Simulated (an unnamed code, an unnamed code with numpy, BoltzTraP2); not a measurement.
# SnO (invented, wurtzite type): Seebeck coefficient, 900 K against p-type doping, fitted and tested on a withheld row

System: SnO (invented, wurtzite type), 2 Sn and 2 O in the cell, space group P6_3mc. Cell as run: a = 4.154, b = 4.154, c = 5.521 Å, angles 90.0, 90.0, 120.0°, 4 atoms. From the study “SnO (invented, wurtzite type): band edges, effective masses and transport”.

Method: DFT PBE, scalar-relativistic, plane waves, PAW (unnamed code). Settings shared by all rows: cutoff 420 eV. Semilocal functionals usually give gaps that are too small, and light masses that are too light along with them. Spin–orbit coupling is left out, which can shift and split bands of the heavier elements. The structure was built on a prototype and is not known to exist; its stability against other structures was not tested.

Boltzmann transport in rigid bands with a constant relaxation time, without phonon drag. Mean of the diagonal.

Results; the value marked ? is withheld:

```tsv
p-type doping (cm⁻³)	Seebeck coefficient, 900 K (μV/K)
1.000e17	196.6
1.000e18	612.3
3.000e18	656.3
1.000e19	574.8
3.000e19	482.3
1.000e20	?
3.000e20	286.3
1.000e21	188.0
```

Q: What Seebeck coefficient, 900 K should the row at p-type doping = 1.000e20 cm⁻³ hold? Fit a suitable law to the other rows.

**Law.** For a non-degenerate semiconductor the Seebeck coefficient moves by (k/e) ln 10 = 198 μV/K for each decade of carriers, a straight line in log10 n. Only rows with |S| over 200 μV/K (a picked bound, near the onset of degeneracy) and past any maximum of |S| are used. In symbols, S = c0 + c1 log10 n, with Seebeck coefficient, 900 K in μV/K.

**Fit.** Least squares on 3 rows: the means are 19.6513 for log10 n and 447.8 for the value; the sums about the means are Sxx = 1.13635 and Sxy = -222.079. So c1 = Sxy/Sxx = -195.431 and c0 = 447.8 − c1 × 19.6513 = 4288.29.

```tsv
p-type doping (cm⁻³)	log10 n	computed	fit	computed − fit
1.000e19	19	574.8	575.10	-0.30
3.000e19	19.477	482.3	481.88	0.42
3.000e20	20.477	286.3	286.45	-0.15
```

The slope is -195 μV/K a decade, 99 % of the non-degenerate 198.

**Prediction.** At p-type doping = 1.000e20 cm⁻³, log10 n = 20, so the law predicts 379.67 μV/K. The computed value is 379.4 μV/K, 0.27 below the prediction (0.1 % of it). The row lies between fitted rows, so this is an interpolation.

Wall times in the study that this comes from, which may hold more runs than are used here (unnamed code, PBE, SnO, 4 atoms, cutoff 420 eV), all on 2 threads of Arm Neoverse N1, shared host:

| run | k-mesh | dense mesh | runs | wall time |
| --- | --- | --- | --- | --- |
| SCF | 6×6×4 | – | 1 | 2.4 s |
| cell relaxation | 6×6×4 | – | 1 | 37 s |
| cell relaxation | 9×9×6 | – | 2 | 34 to 37 s each |
| SCF, dense-mesh levels and bands, from a saved state | 9×9×6 | 18×18×10 | 1 | 48 s |
| SCF and states at listed k-points, from a saved state | 9×9×6 | – | 3 | 14 to 25 s each |

[Launcher and loader lines and one remark on files are left out of these logs.]

[Logs are printed without paths, hosts, clocks, repeated set-up lines and the standing remarks that a program may print on its own settings, such as how far it seeks lower states.]

[Hosts, paths, dates, database ids (printed as entryN), source tags and the programs' standing remarks are cut or masked in the printed files.]
